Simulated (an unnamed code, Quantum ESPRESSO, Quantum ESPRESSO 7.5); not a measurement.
# Band edges of Bi2Se3 quintuple layer, 1 layer under strain

Aim: band edges, gap and stiffness of Bi2Se3 quintuple layer, 1 layer under biaxial strain.

Method: plane-wave DFT, PBE, GBRV ultrasoft pseudopotentials (geometry by the unnamed code with PAW datasets; geometry under PBE), in Quantum ESPRESSO 7.5.

### 1. The structure

The cell holds 5 atoms: 3 Se and 2 Bi. Its edges and angles: a = 4.190 Å, b = 4.190 Å, c = 22.200 Å, α = 90.0°, β = 90.0°, γ = 120.0°. It derives from Bi2Se3. Vacuum lies along c.

### 2. Geometry from the unnamed code

The geometry comes first, from a plane-wave PAW code, so that the later runs on this slab share one structure.

File input.yaml:

```yaml
crystal:
  lattice:
    - [4.19, 0.0, 0.0]
    - [-2.095, 3.6286464419, 0.0]
    - [0.0, 0.0, 22.2]
  atoms:
    - { symbol: Se, position: [0.3333333333, 0.6666666667, 0.3378378378] }
    - { symbol: Bi, position: [0.6666666667, 0.3333333333, 0.4121621622] }
    - { symbol: Se, position: [0.0, 0.0, 0.5] }
    - { symbol: Bi, position: [0.3333333333, 0.6666666667, 0.5878378378] }
    - { symbol: Se, position: [0.6666666667, 0.3333333333, 0.6621621622] }
kpoints:
  mp_grid: { grid: [6, 6, 1] }
hamiltonian:
  xc: pbe
scf:
  occupations: { method: fermi_dirac, width: 0.05 }
  convergence: { dr2_threshold: 1.0e-08 }
efield:
  axis: 3
  dipole_correction: true
  ramp_position: 0.97
  ramp_width: 0.04
relax:
  f_tol: 0.01
  cell: { fix: [c, alpha, beta] }
output:
  write_potential: true
  write_density: true
  volumetric_format: npy
```

Launch:

```sh
$ dft run input.yaml --threads 4 --pin off --max-ram 8192MiB --backend cpu --events-out ev --progress --plain --runs-dir out
```

Numbers of over 12 decimals in the logs are rounded to 6 here.

The log of the run:

```text
Warning: relax.cell: scf.convergence.dr2_threshold = 1e-8 eV is looser than the 5e-10 eV advised for a relaxation that steers and ends on the stress (1e-10 eV for each atom of the cell: 5). What an SCF threshold leaves in a stress goes as its square root, and in the free energy as the threshold itself, and one threshold admits the most on a small cell: [figures from the program's tests cut] Set scf.convergence.dr2_threshold to 5e-10 eV or tighter. The threshold is an SCF's pass mark: one that does not reach it within its budget of iterations ends unconverged, or closes short of it on a stop that the run arms, and scf.convergence.dr2_threshold's page says what that costs each kind of run
Engine: dft, aarch64-unknown-linux-gnu
Pseudopotentials: kind: paw
Pseudopotential: Se, paw, valence charge 16, recommended cutoff 420 eV (normal), Se.paw
Pseudopotential: Bi, paw, valence charge 15, recommended cutoff 420 eV (normal), Bi.paw
Functional definition: PBE
  parameter kappa = 0.804
  parameter beta = 0.066725
  exchange = pbe_x(kappa = kappa, mu = beta*pi^2/3)
  correlation = pbe_c(beta = beta)
Crystal: 5 atoms, lattice volume = 337.529 Å³
Basis set: ecut = 420 eV, 6501 PW (Γ), exchange–correlation on 60×60×300 points (8 copies of the dense FFT grid, shifted against one another)
Bands: 47, of which v1, the nominal top of the filled ones, is band 39 counted from 1 (38 counted from 0)
Symmetry: 6 space group operations
k-points: 7 of 36 (time reversal used)
Non-local potential: Se, projectors of the file, l = 0: 2, l = 1: 2, l = 2: 3, l = 3: 1
Non-local potential: Bi, projectors of the file, l = 0: 2, l = 1: 2, l = 2: 2, l = 3: 2
PAW form: soft (Blöchl's): semilocal exchange-correlation on the pseudo side does not see the compensation charge
PAW one-centre angular grid: Se, 590 points (default); XC on 64 Gauss nodes
PAW one-centre angular grid: Bi, 590 points (default); XC on 64 Gauss nodes
Initial density: superposition of atomic densities (neutral atoms: chi_scale 0, normalization atom), corrected by the library's trained network
Initial wavefunctions: pseudopotential atomic-orbital guess
Functional: x = pbe(κ = 0.804, μ = 0.219515), c = pbe(β = 0.066725)
SCF iter   1: F=—  HF=-41202.225702 eV  |F-HF|=—  |Δ(HF+E_count)|=         —  Δρ=7.77e-4  dr2=3.00e-3  ethr=1.77e-3  p=0.000 e·Å  D=8.01e-5 V/Å  ΔV_dip=-0.00 eV  dr2_dipole=5.17e-7  V_vac-E_F(+/−)=5.60/5.60 eV  ⟨swp⟩=9.6  Hψ=1495  notcnv=0  defer=2
efield: sawtooth ramp at fractional position 0.9700 (set: `efield.ramp_position`, or a place that a band, a saddle search or an elastic batch's reference lends), width 0.0400; the density the first Hamiltonian is built on has a dipole p = 0.000 e·Å; the dipole correction subtracts the counter field D = 8.01e-5 V/Å, which shifts the + side's vacuum level by -0.00 eV against the − side's; the planar-averaged density in the ramp window peaks in size at 3.0e-5 e/Å³
preconditioner: auto → Resta (q_TF=auto, 2.137 Å⁻¹)  ε∞=2.4  [insulator: Δε(μ)=1.044 eV  Ē_g=8.979 eV  σ=0.050 eV  W_gap=1.00  n_scr=68 (ndim 8)  ℏωp=10.7 eV  f_vac=0.548  D(μ)=0.00/eV (n_scr^D=0)  ε∞_Penn≈2.4  vacuum switching on, ρ_ref=5.8e-3 e/Å³]
SCF iter   2: F=—  HF=-41202.226889 eV  |F-HF|=—  |Δ(HF+E_count)|=   1.19e-3  Δρ=3.36e-4  dr2=4.85e-4  ethr=3.84e-6  p=-0.000 e·Å  D=-9.82e-5 V/Å  ΔV_dip=0.00 eV  dr2_dipole=5.73e-6  V_vac-E_F(+/−)=5.58/5.58 eV  ⟨swp⟩=3.7  Hψ=813  notcnv=0  defer=10
SCF iter   3: F=—  HF=-41202.227215 eV  |F-HF|=—  |Δ(HF+E_count)|=   3.26e-4  Δρ=2.04e-4  dr2=6.70e-4  ethr=6.21e-7  p=0.001 e·Å  D=5.01e-4 V/Å  ΔV_dip=-0.01 eV  dr2_dipole=8.69e-5  V_vac-E_F(+/−)=5.55/5.56 eV  ⟨swp⟩=2.0  Hψ=491  notcnv=0  defer=10
SCF iter   4: F=—  HF=-41202.227261 eV  |F-HF|=—  |Δ(HF+E_count)|=   4.58e-5  Δρ=1.33e-4  dr2=3.92e-4  ethr=6.21e-7  p=-0.001 e·Å  D=-7.24e-4 V/Å  ΔV_dip=0.02 eV  dr2_dipole=1.89e-4  V_vac-E_F(+/−)=5.56/5.55 eV  ⟨swp⟩=1.9  Hψ=350  notcnv=0  defer=10
SCF iter   5: F=—  HF=-41202.227283 eV  |F-HF|=—  |Δ(HF+E_count)|=   2.23e-5  Δρ=1.02e-4  dr2=2.42e-4  ethr=5.02e-7  p=0.001 e·Å  D=4.38e-4 V/Å  ΔV_dip=-0.01 eV  dr2_dipole=6.83e-5  V_vac-E_F(+/−)=5.55/5.56 eV  ⟨swp⟩=1.3  Hψ=335  notcnv=0  defer=10
SCF iter   6: F=—  HF=-41202.227284 eV  |F-HF|=—  |Δ(HF+E_count)|=   2.06e-7  Δρ=4.91e-5  dr2=4.19e-5  ethr=3.10e-7  p=0.000 e·Å  D=1.80e-4 V/Å  ΔV_dip=-0.00 eV  dr2_dipole=1.16e-5  V_vac-E_F(+/−)=5.54/5.55 eV  ⟨swp⟩=1.0  Hψ=318  notcnv=0  defer=10
SCF iter   7: F=—  HF=-41202.227263 eV  |F-HF|=—  |Δ(HF+E_count)|=   2.08e-5  Δρ=1.52e-5  dr2=3.37e-6  ethr=5.37e-8  p=0.000 e·Å  D=4.41e-5 V/Å  ΔV_dip=-0.00 eV  dr2_dipole=8.52e-7  V_vac-E_F(+/−)=5.54/5.54 eV  ⟨swp⟩=1.1  Hψ=322  notcnv=0  defer=10
SCF iter   8: F=—  HF=-41202.227057 eV  |F-HF|=—  |Δ(HF+E_count)|=   2.06e-4  Δρ=3.67e-6  dr2=7.97e-8  ethr=4.32e-9  p=0.000 e·Å  D=3.66e-6 V/Å  ΔV_dip=-0.00 eV  dr2_dipole=7.50e-9  V_vac-E_F(+/−)=5.54/5.54 eV  ⟨swp⟩=2.0  Hψ=380  notcnv=0  defer=10
SCF iter   9: F=-41202.227057 eV  HF=-41202.227057 eV  |F-HF|=2.01e-8  |Δ(HF+E_count)|=   1.49e-7  Δρ=9.58e-7  dr2=5.46e-9  ethr=1.28e-11  p=0.000 e·Å  D=1.58e-6 V/Å  ΔV_dip=-0.00 eV  dr2_dipole=6.72e-10  V_vac-E_F(+/−)=5.54/5.54 eV  ⟨swp⟩=8.1  Hψ=2382  notcnv=0
SCF 1 converged in 9 iterations: F = -41202.227057 eV  dr2 = 5.46e-9
  greatest PAW one-centre occupation: 1.000 electrons in one spin orbital (limit 2), on the Se atom at site 4 (counted from 0), in its partial waves of l = 2
relax step   1: F+E_penalty+E_count = -41202.22705679 eV  Δ(F+E_penalty+E_count) = +0.000e0 eV  max|allowed force component| = 5.475e-1 eV/Å  Δτ_max = 0.0000 Å  P = -0.704 GPa  Ω = 337.529 Å³  fix = [c, alpha, beta]  reactions: c -0.932 GPa  (9 SCF iters, accepted)
Crystal: 5 atoms, lattice volume = 338.619 Å³
Basis set: ecut = 420 eV, 6513 PW (Γ), exchange–correlation on 60×60×300 points (8 copies of the dense FFT grid, shifted against one another)
Initial density: handed on by an earlier stage of this run
Initial wavefunctions: those handed on with the density
iter 1 solved again at ethr=1.35e-4 eV; its pass at ethr=3.10e-3 eV (dr2=1.05e-1 eV) is discarded
SCF iter   1: F=—  HF=-41202.234508 eV  |F-HF|=—  |Δ(HF+E_count)|=         —  Δρ=3.24e-3  dr2=1.21e-1  ethr=1.35e-4  p=0.000 e·Å  D=1.56e-6 V/Å  ΔV_dip=-0.00 eV  dr2_dipole=6.10e-10  V_vac-E_F(+/−)=5.65/5.65 eV  ⟨swp⟩=2.1  Hψ=1400  notcnv=0
[...]
SCF iter   5: F=—  HF=-41202.275747 eV  |F-HF|=—  |Δ(HF+E_count)|=   1.53e-6  Δρ=6.00e-5  dr2=1.33e-5  ethr=2.29e-7  p=-0.000 e·Å  D=-4.91e-5 V/Å  ΔV_dip=0.00 eV  dr2_dipole=7.77e-7  V_vac-E_F(+/−)=5.55/5.55 eV  ⟨swp⟩=2.0  Hψ=426  notcnv=0
SCF iter   6: F=—  HF=-41202.275727 eV  |F-HF|=—  |Δ(HF+E_count)|=   2.03e-5  Δρ=3.98e-5  dr2=8.30e-5  ethr=1.70e-8  p=0.001 e·Å  D=3.73e-4 V/Å  ΔV_dip=-0.01 eV  dr2_dipole=4.48e-5  V_vac-E_F(+/−)=5.54/5.55 eV  ⟨swp⟩=2.0  Hψ=594  notcnv=0
SCF iter   7: F=—  HF=-41202.275724 eV  |F-HF|=—  |Δ(HF+E_count)|=   2.38e-6  Δρ=7.26e-6  dr2=4.84e-7  ethr=1.70e-8  p=-0.000 e·Å  D=-2.20e-5 V/Å  ΔV_dip=0.00 eV  dr2_dipole=1.45e-7  V_vac-E_F(+/−)=5.55/5.55 eV  ⟨swp⟩=2.0  Hψ=362  notcnv=0
SCF iter   8: F=—  HF=-41202.275505 eV  |F-HF|=—  |Δ(HF+E_count)|=   2.20e-4  Δρ=2.92e-6  dr2=3.01e-8  ethr=6.21e-10  p=-0.000 e·Å  D=-1.27e-6 V/Å  ΔV_dip=0.00 eV  dr2_dipole=7.40e-10  V_vac-E_F(+/−)=5.55/5.55 eV  ⟨swp⟩=2.0  Hψ=602  notcnv=0
SCF iter   9: F=-41202.275505 eV  HF=-41202.275505 eV  |F-HF|=3.15e-9  |Δ(HF+E_count)|=   5.88e-8  Δρ=1.10e-6  dr2=7.64e-9  ethr=1.28e-11  p=-0.000 e·Å  D=-2.64e-7 V/Å  ΔV_dip=0.00 eV  dr2_dipole=2.03e-13  V_vac-E_F(+/−)=5.55/5.55 eV  ⟨swp⟩=10.0  Hψ=2153  notcnv=0
SCF 3 converged in 9 iterations: F = -41202.275505 eV  dr2 = 7.64e-9
relax step   3: F+E_penalty+E_count = -41202.27550484 eV  Δ(F+E_penalty+E_count) = -4.845e-2 eV  max|allowed force component| = 7.784e-3 eV/Å  Δτ_max = 0.0857 Å  P = -0.058 GPa  Ω = 337.429 Å³  energy of the carried Pulay correction = +5.692e-6 eV  fix = [c, alpha, beta]  reactions: c -0.023 GPa  (9 SCF iters, accepted)
[...]
relax step   4: F+E_penalty+E_count = -41202.27579279 eV  Δ(F+E_penalty+E_count) = -2.879e-4 eV  max|allowed force component| = 3.656e-3 eV/Å  Δτ_max = 0.0027 Å  P = -0.010 GPa  Ω = 336.526 Å³  energy of the carried Pulay correction = +5.719e-5 eV  fix = [c, alpha, beta]  reactions: c -0.001 GPa  (8 SCF iters, accepted)
Initial wavefunctions: pseudopotential atomic-orbital guess (no wavefunctions were taken with the density)
iter 1 solved again at ethr=1.52e-7 eV; its pass at ethr=3.10e-3 eV (dr2=1.19e-4 eV) is discarded
SCF iter   1: F=—  HF=-41202.275960 eV  |F-HF|=—  |Δ(HF+E_count)|=         —  Δρ=3.24e-6  dr2=9.59e-9  ethr=1.52e-7  p=-0.000 e·Å  D=-2.57e-8 V/Å  ΔV_dip=0.00 eV  dr2_dipole=8.65e-14  V_vac-E_F(+/−)=5.54/5.54 eV  ⟨swp⟩=4.0  Hψ=2411  notcnv=0
efield: sawtooth ramp at fractional position 0.9700 (set: `efield.ramp_position`, or a place that a band, a saddle search or an elastic batch's reference lends), width 0.0400; the density the first Hamiltonian is built on has a dipole p = -0.000 e·Å; the dipole correction subtracts the counter field D = -2.57e-8 V/Å, which shifts the + side's vacuum level by +0.00 eV against the − side's; the planar-averaged density in the ramp window peaks in size at 7.2e-6 e/Å³
eigensolver tolerance schedule: the retry pair's looser diagonalisation over-reported the residual by 12396.50 of it (diagonalisation noise at 1.56 of the residual, at the tolerance the schedule requests for it); recorded, not acted on — ethr = c·dr2/N_el stays at c = 1.0e-1
preconditioner: auto → Resta (q_TF=auto, 2.138 Å⁻¹)  ε∞=2.4  [insulator: Δε(μ)=0.937 eV  Ē_g=9.117 eV  σ=0.050 eV  W_gap=1.00  n_scr=68 (ndim 8)  ℏωp=10.7 eV  f_vac=0.554  D(μ)=0.00/eV (n_scr^D=0)  ε∞_Penn≈2.4  vacuum switching on, ρ_ref=6.0e-3 e/Å³]
SCF iter   2: F=—  HF=-41202.275719 eV  |F-HF|=—  |Δ(HF+E_count)|=   2.42e-4  Δρ=1.29e-6  dr2=2.36e-9  ethr=1.23e-11  p=-0.000 e·Å  D=-8.43e-8 V/Å  ΔV_dip=0.00 eV  dr2_dipole=1.71e-12  V_vac-E_F(+/−)=5.54/5.54 eV  ⟨swp⟩=16.9  Hψ=3226  notcnv=0
SCF iter   3: F=-41202.275719 eV  HF=-41202.275719 eV  |F-HF|=8.08e-10  |Δ(HF+E_count)|=  6.18e-10  Δρ=6.58e-7  dr2=1.46e-9  ethr=3.02e-12  p=0.000 e·Å  D=2.17e-7 V/Å  ΔV_dip=-0.00 eV  dr2_dipole=2.02e-11  V_vac-E_F(+/−)=5.54/5.54 eV  ⟨swp⟩=6.0  Hψ=2039  notcnv=0
SCF 5 converged in 3 iterations: F = -41202.275719 eV  dr2 = 1.46e-9
relax step   5: F+E_penalty+E_count = -41202.27571863 eV  Δ(F+E_penalty+E_count) = +7.415e-5 eV  max|allowed force component| = 3.647e-3 eV/Å  Δτ_max = 0.0000 Å  P = -0.009 GPa  Ω = 336.526 Å³  fix = [c, alpha, beta]  reactions: c -0.001 GPa  stress off target by 1.38e-2 GPa on what of the cell is left free  SCF on the basis re-selected at this cell (its energy is not comparable with the rows above)  (3 SCF iters)
basis re-selected at this cell: Δ(F+E_penalty+E_count) = +7.415e-5 eV, ΔP = +0.000 GPa vs the last step (what re-selecting the basis moved, of the pressure what is left beyond the Pulay correction that the steps carried, after the strain that the cell walked since its last selection, with what the two solves' SCF thresholds leave and, on support functions, any second-order correction that the steps lacked; it is no m [...]
SCF converged after 3 iterations
Free energy (F): -41202.275719 eV
Harris-Foulkes:  -41202.275719 eV  (|F-HF|=8.08e-10)
Internal energy: -41202.275705 eV  (E = F + TS)
E sigma→0 (E₀):  -41202.275712 eV
Entropy (-TS):   -0.000014 eV (-0.003 meV/atom)
Fermi energy:    0.552829 eV
Dipole field:    D = -0.000004 V/Å  (p = -0.000008 e·Å, saw-weighted, corrected)
Work function:   Φ+ = 5.5360 eV   Φ− = 5.5359 eV
Levels:          The Fermi level and band energies are counted from a zero that moves with the ramp; work functions are not
--- Per-component energies (eV) ---
  E_band       = -1986.099857
  E_kinetic    = 954.912176
  E_local      = -58069.371391  (includes V_loc(G=0)·N_el)
  E_nonlocal   = -663.333507
  E_hartree    = 28144.702739
  E_xc         = -615.375477
  E_vxc        = -582.617983  (∫ρ·V_xc dr)
  E_paw        = -27059.326909  (= ΣΔE_a)
  E_vpaw       = 84.912141  (= ΣTr[D̂ρ^β])
  E_aug_tail   = -0.002598  (compensation charges beyond the density's cutoff)
  E_efield     = 0.000000  (sawtooth field / dipole correction)
  E_vefield    = 0.000077  (∫n·V_field dr)
  E_ewald      = 16105.519262
  E_smearing   = -0.000014  (= −TS)
  E_closure    = -0.000000  (closes the sum)
  Σ components = -41202.275719   (vs F -41202.275719, Δ=0.00e0)
--- Forces (eV/Å), atoms counted from 1 ---
  atom   1  Se    -0.00000000     0.00000000    -0.00186093
  atom   2  Bi     0.00000000    -0.00000000     0.00364548
  atom   3  Se    -0.00000000    -0.00000000     0.00000143
  atom   4  Bi    -0.00000000     0.00000000    -0.00364737
  atom   5  Se     0.00000000    -0.00000000     0.00186128
  max |Σ_I F_I| component: 1.12e-7 eV/Å
--- Stress (GPa, compression-positive) ---
       -0.013845       0.000000      -0.000000
        0.000000      -0.013845      -0.000000
       -0.000000      -0.000000      -0.000624
  P = ⅓ Tr σ = -0.0094 GPa (-0.094 kbar)
--- Band table (eV; the first three rows and the last of 7) ---
  k-point 0: bands = [... 35 lower, -0.5808, -0.5084, -0.5084, -0.3012, 0.9704, 2.2543, 2.2543, 2.7061, ... 4 higher]
  k-point 1: bands = [... 35 lower, -1.0753, -0.4504, -0.2284, 0.0332, 1.6916, 2.5184, 2.6026, 2.8729, ... 4 higher]
  k-point 2: bands = [... 35 lower, -1.3193, -0.8795, -0.5616, -0.1517, 1.7895, 2.9133, 3.0777, 3.5285, ... 4 higher]
  k-point 6: bands = [... 35 lower, -2.0643, -1.1002, -0.2437, -0.2437, 2.4769, 3.1862, 3.1862, 4.4550, ... 4 higher]
--- Relaxed structure (4 steps of the walk, 3 accepted, 1 SCFs on fresh bases) ---
  F+E_penalty+E_count = -41202.27571863 eV   max|allowed force component| = 3.647e-3 eV/Å   (the final SCF, on the basis selected at the relaxed cell)
  cell:  # Å, volume = 336.5255 Å³
    - [4.183764, 0.0, 0]
    - [-2.091882, 3.623246, 0]
    - [0, 0, 22.2]
  atoms:
    - { symbol: Se, position: [0.333333, 0.666667, 0.341578] }
    - { symbol: Bi, position: [0.666667, 0.333333, 0.412080] }
    - { symbol: Se, position: [0, 0, 0.500000] }
    - { symbol: Bi, position: [0.333333, 0.666667, 0.587920] }
    - { symbol: Se, position: [0.666667, 0.333333, 0.658422] }
```

The job ended after 11 s (4 threads of Arm Neoverse V2, shared host; peak memory 0.77 GiB).

Step by step:

```csv
step,energy less that of the first step (eV),largest force component (eV/Å),pressure (GPa),volume (Å³)
1,0.0000,0.5475,-0.70,337.53
2,0.0116,0.6168,0.71,338.62
3,-0.0484,0.0078,-0.06,337.43
4,-0.0487,0.0037,-0.01,336.53
5*,-0.0487,0.0036,-0.01,336.53
```

Relaxation steps marked * repeat the geometry before them on a plane-wave basis chosen anew for their cell, so energy and pressure can jump there. Relaxation step 2 was tried and not accepted.

```csv
cell as run,before,after,change
a (Å),4.190,4.184,-0.1 %
b (Å),4.190,4.184,-0.1 %
```

The atoms that moved most (Å, along periodic axes as changes of fractional coordinates times the final cell, across vacuum about the mean position):

```csv
atom,dx,dy,dz,length
Se1,0.000,0.000,0.083,0.083
Se5,0.000,0.000,-0.083,0.083
```

Final coordinates:

```cif
data_structure
_symmetry_space_group_name_H-M 'P 1'
_symmetry_Int_Tables_number 1
_cell_length_a 4.1838
_cell_length_b 4.1838
_cell_length_c 22.2000
_cell_angle_alpha 90.000
_cell_angle_beta 90.000
_cell_angle_gamma 120.000
_cell_volume 336.53
loop_
_atom_site_label
_atom_site_type_symbol
_atom_site_fract_x
_atom_site_fract_y
_atom_site_fract_z
_atom_site_occupancy
Se1 Se 0.33333 0.66667 0.34158 1
Bi2 Bi 0.66667 0.33333 0.41208 1
Se3 Se 0.00000 0.00000 0.50000 1
Bi4 Bi 0.33333 0.66667 0.58792 1
Se5 Se 0.66667 0.33333 0.65842 1
```

This step gave:

* free energy: -41202.2757 eV
* Fermi energy: 0.5528 eV
* gap by band count: 0.9372 eV
* symmetry operations: 6
* dipole along the normal: -8.27e-6 e·Å
* vacuum level at the upper face over a Fermi level inside the gap: 5.536 eV
* vacuum level at the lower face over a Fermi level inside the gap: 5.536 eV

(Part 1 of 2 ends here.)

[Logs are printed without paths, hosts, clocks, repeated set-up lines and the standing remarks that a program may print on its own settings, such as how far it seeks lower states.]

[Hosts, paths, dates, database ids (printed as entryN), source tags and the programs' standing remarks are cut or masked in the printed files.]

[Maps of the electrostatic potential energy from the unnamed code leave out the sawtooth potential of an applied field or a dipole correction, so their vacuum need not be flat; planar profiles and work functions include it.]
